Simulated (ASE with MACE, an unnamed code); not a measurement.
# Site preference of As in place of Si in Σ17 (410)[001] symmetric tilt boundary in Si with 25 % Ge, 8 of 16 solute atoms at the boundaries (64 atoms), part 3 of 3

At which site of Σ17 (410)[001] symmetric tilt boundary in Si with 25 % Ge, 8 of 16 solute atoms at the boundaries (64 atoms) does As in place of Si cost least, and what about the site decides it?

unnamed code; Kohn-Sham DFT, PBE, PAW (set soft_2), plane waves.

The cell: 48 Si and 16 Ge. The cell is under 6 Å thick along one periodic direction.

So far. Step 10 (As on a site of Si, site Si5): The relaxation converged after 3 steps, 0.179 eV below its start, with a largest force component of 0.039 eV/Å.

## (10) As on a site of Si, site Si5 (continued)

Local excerpt of 12 atoms (numbers count through the whole input) about the As atom, after relaxation; x, y, z are measured from there.

| atom | x | y | z | distance (Å) | bonds |
| --- | --- | --- | --- | --- | --- |
| As5 | 0.00 | 0.00 | 0.00 | 0.00 | 4 |
| Si10 | -1.33 | 0.72 | 1.88 | 2.41 | 4 |
| Si2 | 1.03 | 2.10 | -0.61 | 2.41 | 4 |
| Si33 | -1.27 | -0.56 | -2.01 | 2.44 | 4 |
| Ge8 | 1.55 | -1.94 | 0.74 | 2.59 | 4 |
| Ge36 | 0.67 | -1.65 | -3.09 | 3.56 | 4 |
| Si4 | -0.86 | 3.52 | -0.04 | 3.62 | 4 |
| Si3 | 2.50 | -2.18 | -1.52 | 3.65 | 4 |
| Si7 | -2.67 | 2.36 | 0.93 | 3.68 | 4 |
| Si7 | 2.87 | 2.36 | 0.93 | 3.83 | 4 |
| Si15 | 0.13 | 1.74 | 3.50 | 3.91 | 4 |
| Ge13 | -2.60 | -1.11 | 2.71 | 3.92 | 4 |

The column of bonds counts only the pairs Si-Si within 2.88 Å, Si-Ge within 2.98 Å, Si-As within 2.83 Å, Ge-Ge within 2.98 Å, Ge-As within 2.98 Å; other neighbours, such as metal atoms beside each other in a compound, aren't counted, and periodic images can show an atom twice.

The largest move is 0.12 Å, by Ge8.

## (11) As on a site of Si, site Si17

The site has 4 bonded neighbours (Si2Ge2) at 2.41 Å on average, in the lower grain. 

Input and log are left out; they have the form of those shown for this kind of step.

Run time: 13 s. Hardware: 1 × NVIDIA H100 80GB HBM3 with 6 threads of AMD EPYC 7R13 (Zen 3), shared host; peak memory 1.4 GiB.

That memory is the host's; the program planned 14.2 GiB on the GPU.

The relaxation converged after 3 steps, 0.189 eV below its start, with a largest force component of 0.026 eV/Å.

The surroundings of the As atom, after relaxation, nearest first, numbered as they follow in the input and with coordinates relative to it.

| atom | x | y | z | distance (Å) | bonds |
| --- | --- | --- | --- | --- | --- |
| As17 | 0.00 | 0.00 | 0.00 | 0.00 | 4 |
| Si20 | 1.26 | -1.81 | 1.05 | 2.45 | 4 |
| Ge12 | -1.52 | -1.08 | -1.64 | 2.48 | 4 |
| Si14 | 1.35 | 1.65 | -1.30 | 2.50 | 4 |
| Ge22 | -1.56 | 1.01 | 1.75 | 2.55 | 4 |
| Si19 | 2.62 | 2.59 | 0.49 | 3.72 | 4 |
| Si15 | 2.56 | -2.79 | -0.68 | 3.84 | 4 |
| Si7 | -0.19 | -2.18 | -3.27 | 3.93 | 4 |
| Si19 | -2.92 | 2.59 | 0.49 | 3.94 | 4 |
| Ge25 | 2.66 | -0.83 | 2.79 | 3.94 | 4 |

The column of bonds counts only the pairs Si-Si within 2.88 Å, Si-Ge within 2.93 Å, Si-As within 2.93 Å, Ge-Ge within 2.98 Å, Ge-As within 2.93 Å; other neighbours, such as metal atoms beside each other in a compound, aren't counted, and periodic images can show an atom twice.

The largest move is 0.12 Å, by Ge22.

## (12) As on a site of Si, site Si26

The site has 4 bonded neighbours (Si2Ge2) at 2.42 Å on average, in the lower grain. 

Input and log are left out; they have the form of those shown for this kind of step.

Run time: 9.2 s. Hardware: 1 × NVIDIA H100 80GB HBM3 with 6 threads of AMD EPYC 7R13 (Zen 3), shared host; peak memory 1.4 GiB; 15 s of CPU time.

That memory is the host's; the program planned 14.2 GiB on the GPU.

The relaxation converged after 3 steps, 0.166 eV below its start, with a largest force component of 0.028 eV/Å.

## (13) As on a site of Si, site Si56

The site has 4 bonded neighbours (Si3Ge) at 2.40 Å on average, in the upper grain. 

Input and log are left out; they have the form of those shown for this kind of step.

Run time: 12 s. Hardware: 1 × NVIDIA H100 80GB HBM3 with 6 threads of AMD EPYC 7R13 (Zen 3), shared host; peak memory 1.4 GiB.

That memory is the host's; the program planned 14.2 GiB on the GPU.

The relaxation converged after 3 steps, 0.167 eV below its start, with a largest force component of 0.030 eV/Å.

The surroundings of the As atom, after relaxation, nearest first, numbered as they follow in the input and with coordinates relative to it.

| atom | x | y | z | distance (Å) | bonds |
| --- | --- | --- | --- | --- | --- |
| As56 | 0.00 | 0.00 | 0.00 | 0.00 | 4 |
| Si61 | 1.15 | 1.53 | -1.44 | 2.40 | 4 |
| Si53 | -1.30 | 1.65 | 1.22 | 2.43 | 4 |
| Si51 | 1.54 | -1.11 | 1.55 | 2.45 | 4 |
| Ge59 | -1.66 | -1.25 | -1.65 | 2.65 | 4 |
| Ge63 | -0.74 | 3.05 | -1.99 | 3.72 | 4 |
| Si58 | -2.59 | 2.67 | -0.43 | 3.74 | 4 |
| Si46 | 0.08 | -2.02 | 3.21 | 3.80 | 4 |
| Si54 | -2.66 | -2.72 | 0.29 | 3.82 | 4 |
| Si48 | -2.70 | 0.53 | 2.75 | 3.89 | 4 |
| Si50 | 0.17 | 3.34 | 2.05 | 3.92 | 4 |
| Si64 | 2.48 | 0.43 | -3.02 | 3.93 | 4 |
| Si54 | 2.88 | -2.72 | 0.29 | 3.97 | 4 |
| Si48 | 2.84 | 0.53 | 2.75 | 3.99 | 4 |
| Si58 | 2.95 | 2.67 | -0.43 | 4.00 | 4 |

The column of bonds counts only the pairs Si-Si within 2.88 Å, Si-Ge within 2.98 Å, Si-As within 2.83 Å, Ge-Ge within 2.93 Å, Ge-As within 3.08 Å; other neighbours, such as metal atoms beside each other in a compound, aren't counted, and periodic images can show an atom twice.

The largest move is 0.13 Å, by Ge59.

## (14) The sites compared

All these cells hold the same atoms, so their energies can be compared with no chemical potential.

| site | neighbours | mean distance (Å) | atoms within 6 Å | region | distance to the other part (Å; 6 means 6 or more) | energy over the best site (eV) | before relaxation (eV) | gain on relaxing (eV) |
| --- | --- | --- | --- | --- | --- | --- | --- | --- |
| Si1 | Si3Ge | 2.43 | 38 | lower grain | 2.4 | 0.00 | 0.02 | 0.22 |
| Si56 | Si3Ge | 2.40 | 39 | upper grain | 4.2 | 0.03 | 0.00 | 0.17 |
| Si26 | Si2Ge2 | 2.42 | 36 | lower grain | 3.7 | 0.04 | 0.00 | 0.17 |
| Si32 | Si2Ge2 | 2.44 | 39 | lower grain | 2.4 | 0.05 | 0.03 | 0.19 |
| Si5 | Si3Ge | 2.38 | 44 | lower grain | 2.4 | 0.08 | 0.06 | 0.18 |
| Si15 | Si2Ge2 | 2.41 | 34 | lower grain | 6.0 | 0.10 | 0.09 | 0.19 |
| Si38 | Si4 | 2.41 | 38 | upper grain | 3.9 | 0.12 | 0.08 | 0.16 |
| Si17 | Si2Ge2 | 2.41 | 40 | lower grain | 5.7 | 0.16 | 0.15 | 0.19 |
| Si52 | Si4 | 2.40 | 36 | upper grain | 4.8 | 0.17 | 0.13 | 0.16 |

Neighbours are those of the relaxed host within 2.88 Å (Si-Si), 2.98 Å (Si-Ge); other pairs aren't counted.

## (15) Outcome

The cheapest site is Si1 (4 neighbours, Si3Ge, in the lower grain); the dearest, Si52 (4 neighbours, Si4, in the upper grain), costs 0.17 eV more. Over 9 sites the energy shows no clear trend with the distance to the other part. Sites with the same first shell differ by up to 0.12 eV, from their geometry, farther neighbours or both. Relaxation changes the order: the best site before relaxing was Si56.

**Limits.** Defects are neutral and interact with their images. The reference ran with fermi-dirac smearing of 0.025 eV, but 9 of the 9 defect cells with fermi-dirac smearing of 0.025 eV, spin polarised. In the spin-polarised runs the search for a state of lower energy was switched off. Only 9 of the 48 Si sites were tried; unless symmetry makes the others alike to these, a cheaper one may exist. The host structure and its lattice constant were typed by rule, without a check against the phase diagram. The pressure of -2.1 GPa says that the cell would shrink at this level of theory.

The DFT runs together took 2 min of wall time.

[Hosts, paths, dates, database ids (printed as entryN), source tags and the programs' standing remarks are cut or masked in the printed files.]
